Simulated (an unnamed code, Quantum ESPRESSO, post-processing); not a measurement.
# 1T-PbCl2, 1 layer: capacitance across a vacuum gap, part 3 of 5

Wanted: the capacitance of 1T-PbCl2, 1 layer by the effective screening medium.

Quantum ESPRESSO 7.5; plane-wave DFT, PBE, PseudoDojo norm-conserving pseudopotentials; geometry by the unnamed code with PAW datasets.

So far. Step 3 (Self-consistent run: charge -0.0296 e): Gauss's law asks for a slope of 180.95 q/A = -0.321 eV/Å in the gap; the run gives -0.321. Step 4 (Self-consistent run: charge -0.0148 e): The electrode's potential over the Fermi level goes from 2.834 to 3.585 eV, the far face's from 4.262 to 4.303 eV.

**5. Ground state**

q2.in

```
&control
  prefix = 'q2'
  outdir = './out'
  pseudo_dir = './pseudo'
  calculation = 'scf'
  tprnfor = .true.
/
&system
  ibrav = 0
  nat = 3
  ntyp = 2
  ecutwfc = 50
  ecutrho = 200
  occupations = 'smearing'
  smearing = 'fd'
  degauss = 0.004
  assume_isolated = 'esm'
  esm_bc = 'bc3'
  tot_charge = 0.0
/
&electrons
  conv_thr = 1e-08
  mixing_beta = 0.4
  electron_maxstep = 120
  mixing_mode = 'local-TF'
  startingpot = 'file'
/
ATOMIC_SPECIES
  Cl  35.4500  Cl.dojo-sr-pbe-0.4.1-standard.upf
  Pb  207.2000  Pb.dojo-sr-pbe-0.4.1-standard.upf
CELL_PARAMETERS angstrom
  4.38750128829032 0.00000000000000 0.00000000000000
  -2.19375064414516 3.79968757479637 0.00000000000000
  0.00000000000000 0.00000000000000 18.89431128750000
ATOMIC_POSITIONS crystal
  Cl  0.666666666667 0.333333333333 0.079632031045
  Pb  0.000000000000 0.000000000000 0.158778246354
  Cl  0.333333333333 0.666666666667 0.237923867591
K_POINTS automatic
  30 30 1 0 0 0
```

On the command line:

```
cp -r out/q1.save out/q2.save
OMP_NUM_THREADS=1 mpirun -n 4 pw.x -nk 4 -in q2.in > q2.out
```

The program printed:

```text
[banner, memory and clock lines left out]
Program PWSCF v.7.5 starts
[...]
Message from routine setup:
[...]
number of electrons       =        28.00
     number of Kohn-Sham states=           18
     kinetic-energy cutoff     =      50.0000  Ry
     charge density cutoff     =     200.0000  Ry
[...]
number of k points=    91  Fermi-Dirac smearing, width (Ry)=  0.0040
[...]
Dense  grid:   101771 G-vectors     FFT dimensions: (  40,  40, 162)
     The initial density is read from file :
[...]
Starting wfcs are   17 randomized atomic wfcs +    1 random wfcs
[...]
estimated scf accuracy    <       0.00140110 Ry
[...]
negative rho (up, down):  6.667E-06 0.000E+00
[...]
estimated scf accuracy    <       0.00093279 Ry
[...]
negative rho (up, down):  1.790E-05 0.000E+00
[...]
estimated scf accuracy    <       0.00015351 Ry
[...]
negative rho (up, down):  1.202E-05 0.000E+00
[...]
estimated scf accuracy    <       0.00008673 Ry
[...]
negative rho (up, down):  2.654E-06 0.000E+00
[...]
estimated scf accuracy    <       0.00004590 Ry
[...]
negative rho (up, down):  1.219E-07 0.000E+00
[...]
estimated scf accuracy    <       0.00000872 Ry
[...]
estimated scf accuracy    <       0.00000667 Ry
[...]
estimated scf accuracy    <       0.00000471 Ry
[...]
estimated scf accuracy    <       0.00000088 Ry
[...]
estimated scf accuracy    <       0.00000084 Ry
[...]
negative rho (up, down):  7.734E-06 0.000E+00
[...]
estimated scf accuracy    <       0.00000063 Ry
[...]
negative rho (up, down):  1.226E-06 0.000E+00
[...]
estimated scf accuracy    <       0.00000007 Ry
[...]
negative rho (up, down):  1.325E-08 0.000E+00
[...]
estimated scf accuracy    <       0.00000006 Ry
[...]
negative rho (up, down):  1.551E-06 0.000E+00
[...]
estimated scf accuracy    <       0.00000002 Ry
[...]
the Fermi energy is    -5.9603 ev
!    total energy              =    -206.61158571 Ry
     estimated scf accuracy    <          4.7E-09 Ry
     smearing contrib. (-TS)   =      -0.00000000 Ry
     internal energy E=F+TS    =    -206.61158571 Ry
[...]
one-electron contribution =   -3665.08655985 Ry
     hartree contribution      =    1835.48744310 Ry
     xc contribution           =     -57.87299171 Ry
     ewald contribution        =    1680.86052275 Ry
     convergence has been achieved in  15 iterations
[...]
Total force =     0.000047     Total SCF correction =     0.000286
[...]
```

Read from the output:

| Item | Value |
| --- | --- |
| Fermi energy | -5.960 eV |
| vacuum line at the lower end of the cell, over the Fermi level | 5.960 eV |
| slope of the potential above | 1.07e-4 eV/Å |
| vacuum line at the upper end of the cell, over the Fermi level | 5.960 eV |

The run needed 15 iterations to bring the estimated error under 1e-08 Ry.

The electrode's potential over the Fermi level goes from 3.585 to 5.960 eV, the far face's from 4.303 to 5.960 eV. The neutral sheet has a gap, in which the smearing places the Fermi level.

**6. Self-consistent run: charge 0.0148 e**

q3.in, as its differences from the input of step 5:

```diff
@@ -1,3 +1,3 @@
 &control
-  prefix = 'q2'
+  prefix = 'q3'
   outdir = './out'
@@ -18,3 +18,3 @@
   esm_bc = 'bc3'
-  tot_charge = 0.0
+  tot_charge = 0.0148
 /
```

On the command line:

```
cp -r out/q2.save out/q3.save
OMP_NUM_THREADS=1 mpirun -n 4 pw.x -nk 4 -in q3.in > q3.out
```

The program printed:

```text
[banner, memory and clock lines left out]
Program PWSCF v.7.5 starts
[...]
Message from routine setup:
[...]
number of electrons       =        27.99
     number of Kohn-Sham states=           18
     kinetic-energy cutoff     =      50.0000  Ry
     charge density cutoff     =     200.0000  Ry
[...]
number of k points=    91  Fermi-Dirac smearing, width (Ry)=  0.0040
[...]
Dense  grid:   101771 G-vectors     FFT dimensions: (  40,  40, 162)
     The initial density is read from file :
[...]
Starting wfcs are   17 randomized atomic wfcs +    1 random wfcs
[...]
estimated scf accuracy    <       0.00145018 Ry
[...]
negative rho (up, down):  2.749E-05 0.000E+00
[...]
estimated scf accuracy    <       0.00095551 Ry
[...]
negative rho (up, down):  3.432E-05 0.000E+00
[...]
estimated scf accuracy    <       0.00012063 Ry
[...]
negative rho (up, down):  2.021E-05 0.000E+00
[...]
estimated scf accuracy    <       0.00008317 Ry
[...]
negative rho (up, down):  3.619E-06 0.000E+00
[...]
estimated scf accuracy    <       0.00004312 Ry
[...]
estimated scf accuracy    <       0.00000600 Ry
[...]
estimated scf accuracy    <       0.00000473 Ry
[...]
estimated scf accuracy    <       0.00000303 Ry
[...]
estimated scf accuracy    <       0.00000076 Ry
[...]
estimated scf accuracy    <       0.00000115 Ry
[...]
estimated scf accuracy    <       0.00000115 Ry
[...]
estimated scf accuracy    <       0.00000571 Ry
[...]
estimated scf accuracy    <       0.00001020 Ry
[...]
negative rho (up, down):  2.398E-06 0.000E+00
[...]
estimated scf accuracy    <       0.00002447 Ry
[...]
negative rho (up, down):  9.002E-06 0.000E+00
[...]
estimated scf accuracy    <       0.00001938 Ry
[...]
estimated scf accuracy    <       0.00000154 Ry
[...]
estimated scf accuracy    <       0.00000257 Ry
[...]
estimated scf accuracy    <       0.00000093 Ry
[...]
estimated scf accuracy    <       0.00000030 Ry
[...]
the Fermi energy is    -7.9284 ev
!    total energy              =    -206.60339799 Ry
     estimated scf accuracy    <          9.9E-09 Ry
     smearing contrib. (-TS)   =      -0.00028910 Ry
     internal energy E=F+TS    =    -206.60310889 Ry
[...]
one-electron contribution =   -3663.64598094 Ry
     hartree contribution      =    1834.04533304 Ry
     xc contribution           =     -57.86298374 Ry
     ewald contribution        =    1680.86052275 Ry
     convergence has been achieved in  20 iterations
[...]
Total force =     0.002008     Total SCF correction =     0.000386
[...]
```

This step gave:

```
Fermi energy                                                   : -7.928 eV
vacuum line at the lower end of the cell, over the Fermi level : 7.212 eV
slope of the potential above                                   : 0.1608 eV/Å
vacuum line at the upper end of the cell, over the Fermi level : 7.929 eV
```

The electrode's potential over the Fermi level goes from 5.960 to 7.929 eV, the far face's from 5.960 to 7.212 eV. The neutral sheet has a gap, in which the smearing places the Fermi level.

**7. SCF with pw.x: charge 0.0296 e**

q4.in, as its differences from the input of step 6:

```diff
@@ -1,3 +1,3 @@
 &control
-  prefix = 'q3'
+  prefix = 'q4'
   outdir = './out'
@@ -18,3 +18,3 @@
   esm_bc = 'bc3'
-  tot_charge = 0.0148
+  tot_charge = 0.0296
 /
```

On the command line:

```
cp -r out/q3.save out/q4.save
OMP_NUM_THREADS=1 mpirun -n 4 pw.x -nk 4 -in q4.in > q4.out
```

The program printed:

```text
[banner, memory and clock lines left out]
Program PWSCF v.7.5 starts
[...]
Message from routine setup:
[...]
number of electrons       =        27.97
     number of Kohn-Sham states=           18
     kinetic-energy cutoff     =      50.0000  Ry
     charge density cutoff     =     200.0000  Ry
[...]
number of k points=    91  Fermi-Dirac smearing, width (Ry)=  0.0040
[...]
Dense  grid:   101771 G-vectors     FFT dimensions: (  40,  40, 162)
     The initial density is read from file :
[...]
Starting wfcs are   17 randomized atomic wfcs +    1 random wfcs
[...]
estimated scf accuracy    <       0.00145878 Ry
[...]
negative rho (up, down):  2.762E-05 0.000E+00
[...]
estimated scf accuracy    <       0.00095271 Ry
[...]
negative rho (up, down):  3.999E-05 0.000E+00
[...]
estimated scf accuracy    <       0.00011428 Ry
[...]
negative rho (up, down):  2.833E-05 0.000E+00
[...]
estimated scf accuracy    <       0.00008250 Ry
[...]
negative rho (up, down):  1.037E-05 0.000E+00
[...]
estimated scf accuracy    <       0.00004039 Ry
[...]
negative rho (up, down):  1.434E-06 0.000E+00
[...]
estimated scf accuracy    <       0.00000518 Ry
[...]
estimated scf accuracy    <       0.00000405 Ry
[...]
estimated scf accuracy    <       0.00000407 Ry
[...]
estimated scf accuracy    <       0.00000051 Ry
[...]
estimated scf accuracy    <       0.00000088 Ry
[...]
estimated scf accuracy    <       0.00000085 Ry
[...]
estimated scf accuracy    <       0.00000603 Ry
[...]
negative rho (up, down):  1.063E-05 0.000E+00
[...]
estimated scf accuracy    <       0.00000760 Ry
[...]
negative rho (up, down):  2.854E-06 0.000E+00
[...]
estimated scf accuracy    <       0.00000051 Ry
[...]
negative rho (up, down):  4.172E-06 0.000E+00
[...]
estimated scf accuracy    <       0.00000007 Ry
[...]
negative rho (up, down):  7.781E-06 0.000E+00
[...]
estimated scf accuracy    <       0.00000016 Ry
[...]
negative rho (up, down):  1.285E-07 0.000E+00
[...]
estimated scf accuracy    <       0.00000020 Ry
[...]
negative rho (up, down):  1.224E-06 0.000E+00
[...]
estimated scf accuracy    <       0.00000015 Ry
[...]
estimated scf accuracy    <       0.00000007 Ry
[...]
estimated scf accuracy    <       0.00000002 Ry
[...]
the Fermi energy is    -8.6675 ev
!    total energy              =    -206.59436646 Ry
     estimated scf accuracy    <          6.6E-09 Ry
     smearing contrib. (-TS)   =      -0.00049815 Ry
     internal energy E=F+TS    =    -206.59386831 Ry
[...]
one-electron contribution =   -3662.19595154 Ry
     hartree contribution      =    1832.59449175 Ry
     xc contribution           =     -57.85293127 Ry
     ewald contribution        =    1680.86052275 Ry
     convergence has been achieved in  21 iterations
[...]
Total force =     0.004485     Total SCF correction =     0.000327
[...]
```

Numbers from this step:

```
Fermi energy                                                   : -8.668 eV
vacuum line at the lower end of the cell, over the Fermi level : 7.229 eV
slope of the potential above                                   : 0.3216 eV/Å
vacuum line at the upper end of the cell, over the Fermi level : 8.668 eV
```

The electrode's potential over the Fermi level goes from 7.929 to 8.668 eV, the far face's from 7.212 to 7.229 eV.

**8. Self-consistent run: charge 0.0592 e**

q5.in, as its differences from the input of step 7:

```diff
@@ -1,3 +1,3 @@
 &control
-  prefix = 'q4'
+  prefix = 'q5'
   outdir = './out'
@@ -18,3 +18,3 @@
   esm_bc = 'bc3'
-  tot_charge = 0.0296
+  tot_charge = 0.0592
 /
```

On the command line:

```
cp -r out/q4.save out/q5.save
OMP_NUM_THREADS=1 mpirun -n 4 pw.x -nk 4 -in q5.in > q5.out
```

The program printed:

```text
[banner, memory and clock lines left out]
Program PWSCF v.7.5 starts
[...]
Message from routine setup:
[...]
number of electrons       =        27.94
     number of Kohn-Sham states=           18
     kinetic-energy cutoff     =      50.0000  Ry
     charge density cutoff     =     200.0000  Ry
[...]
number of k points=    91  Fermi-Dirac smearing, width (Ry)=  0.0040
[...]
Dense  grid:   101771 G-vectors     FFT dimensions: (  40,  40, 162)
     The initial density is read from file :
[...]
Starting wfcs are   17 randomized atomic wfcs +    1 random wfcs
[...]
negative rho (up, down):  4.437E-08 0.000E+00
[...]
estimated scf accuracy    <       0.00659036 Ry
[...]
negative rho (up, down):  7.150E-05 0.000E+00
[...]
estimated scf accuracy    <       0.00410014 Ry
[...]
negative rho (up, down):  1.393E-04 0.000E+00
[...]
estimated scf accuracy    <       0.00045082 Ry
[...]
negative rho (up, down):  1.183E-04 0.000E+00
[...]
estimated scf accuracy    <       0.00019843 Ry
[...]
negative rho (up, down):  1.086E-05 0.000E+00
[...]
estimated scf accuracy    <       0.00010895 Ry
[...]
negative rho (up, down):  3.911E-06 0.000E+00
[...]
estimated scf accuracy    <       0.00002522 Ry
[...]
estimated scf accuracy    <       0.00001194 Ry
[...]
estimated scf accuracy    <       0.00000490 Ry
[...]
estimated scf accuracy    <       0.00000340 Ry
[...]
negative rho (up, down):  3.811E-05 0.000E+00
[...]
estimated scf accuracy    <       0.00000262 Ry
[...]
negative rho (up, down):  2.321E-05 0.000E+00
[...]
estimated scf accuracy    <       0.00000253 Ry
[...]
estimated scf accuracy    <       0.00000094 Ry
[...]
negative rho (up, down):  6.005E-07 0.000E+00
[...]
estimated scf accuracy    <       0.00000142 Ry
[...]
negative rho (up, down):  4.477E-06 0.000E+00
[...]
estimated scf accuracy    <       0.00000043 Ry
[...]
estimated scf accuracy    <       0.00000006 Ry
[...]
estimated scf accuracy    <       0.00000002 Ry
[...]
the Fermi energy is   -10.1116 ev
!    total energy              =    -206.57393059 Ry
     estimated scf accuracy    <          7.1E-09 Ry
     smearing contrib. (-TS)   =      -0.00084142 Ry
     internal energy E=F+TS    =    -206.57308916 Ry
[...]
one-electron contribution =   -3659.29616571 Ry
     hartree contribution      =    1829.69511643 Ry
     xc contribution           =     -57.83256264 Ry
     ewald contribution        =    1680.86052275 Ry
     convergence has been achieved in  17 iterations
[...]
Total force =     0.008815     Total SCF correction =     0.000358
[...]
```

Read from the output:

| Property | Result |
| --- | --- |
| Fermi energy | -10.11 eV |
| vacuum line at the lower end of the cell, over the Fermi level | 7.235 eV |
| slope of the potential above | 0.6431 eV/Å |
| vacuum line at the upper end of the cell, over the Fermi level | 10.11 eV |

The electrode's potential over the Fermi level goes from 8.668 to 10.112 eV, the far face's from 7.229 to 7.235 eV.

Gauss's law asks for a slope of 180.95 q/A = 0.643 eV/Å in the gap; the run gives 0.643.

Each curve counts from the Fermi level of its own run.

The potential energy (potential at -0.0296 e) oscillates, so the rows of the table below give means over windows of 1 Å about each position, cut where the curve ends. Its maxima inside the range that stand out by 2 % of the span (Å: eV): 2.1: -3.84, 3.9: -3.86, 6.2: 3.76. Its minima: 1.5: -7.25, 3.0: -8.92, 4.4: -7.36.

The runs together. The potential energy by z; means over each step:

| z (Å) | potential at -0.0296 e (eV) | potential at -0.0148 e (eV) | potential at 0 e (eV) | potential at 0.0148 e (eV) | potential at 0.0296 e (eV) | potential at 0.0592 e (eV) |
| --- | --- | --- | --- | --- | --- | --- |
| -9 | 4.26 | 4.30 | 5.96 | 7.21 | 7.23 | 7.24 |
| -8 | 4.26 | 4.30 | 5.96 | 7.21 | 7.23 | 7.24 |
| -7 | 4.26 | 4.30 | 5.96 | 7.21 | 7.23 | 7.24 |
| -6 | 4.26 | 4.30 | 5.96 | 7.21 | 7.23 | 7.24 |
| -5 | 4.26 | 4.30 | 5.96 | 7.21 | 7.23 | 7.24 |
| -4 | 4.26 | 4.30 | 5.96 | 7.21 | 7.23 | 7.24 |
| -3 | 4.26 | 4.30 | 5.96 | 7.21 | 7.23 | 7.24 |
| -2 | 4.26 | 4.30 | 5.96 | 7.21 | 7.23 | 7.23 |
| -1 | 4.25 | 4.29 | 5.95 | 7.20 | 7.22 | 7.22 |
| 0 | 3.96 | 4.00 | 5.66 | 6.91 | 6.93 | 6.93 |
| 1 | -1.41 | -1.37 | 0.283 | 1.53 | 1.55 | 1.56 |
| 2 | -5.29 | -5.24 | -3.58 | -2.33 | -2.30 | -2.29 |
| 3 | -7.76 | -7.70 | -6.02 | -4.75 | -4.72 | -4.68 |
| 4 | -5.32 | -5.25 | -3.57 | -2.29 | -2.24 | -2.18 |
| 5 | -1.57 | -1.46 | 0.263 | 1.58 | 1.67 | 1.81 |
| 6 | 3.62 | 3.83 | 5.66 | 7.09 | 7.28 | 7.64 |
| 7 | 3.61 | 3.97 | 5.95 | 7.53 | 7.87 | 8.53 |
| 8 | 3.30 | 3.82 | 5.96 | 7.70 | 8.20 | 9.18 |
| 9 | 3.00 | 3.67 | 5.96 | 7.84 | 8.50 | 9.77 |

**9. Potential against charge, and the capacitance**

The electrode's potential less the Fermi level by charge of the slab:

| charge of the slab (1e13 e/cm²) | electrode's potential less the Fermi level (eV) |
| --- | --- |
| -1.78 | 2.83 |
| -0.89 | 3.59 |
| 0.00 | 5.96 |
| 0.89 | 7.93 |
| 1.78 | 8.67 |
| 3.55 | 10.1 |

Slopes between neighbouring charges; a slope that includes zero charge spans the gap. Table of differential capacitance by charge of the slab:

| charge of the slab (1e13 e/cm²) | differential capacitance (μF/cm²) |
| --- | --- |
| -1.33 | 1.89 |
| -0.44 | 0.599 |
| 0.44 | 0.723 |
| 1.33 | 1.92 |
| 2.66 | 1.97 |

(Part 3 of 5 ends here.)

[Logs are printed without paths, hosts, clocks, repeated set-up lines and the standing remarks that a program may print on its own settings, such as how far it seeks lower states.]

[Hosts, paths, dates, database ids (printed as entryN), source tags and the programs' standing remarks are cut or masked in the printed files.]

[Maps of the electrostatic potential energy from the unnamed code leave out the sawtooth potential of an applied field or a dipole correction, so their vacuum need not be flat; planar profiles and work functions include it.]
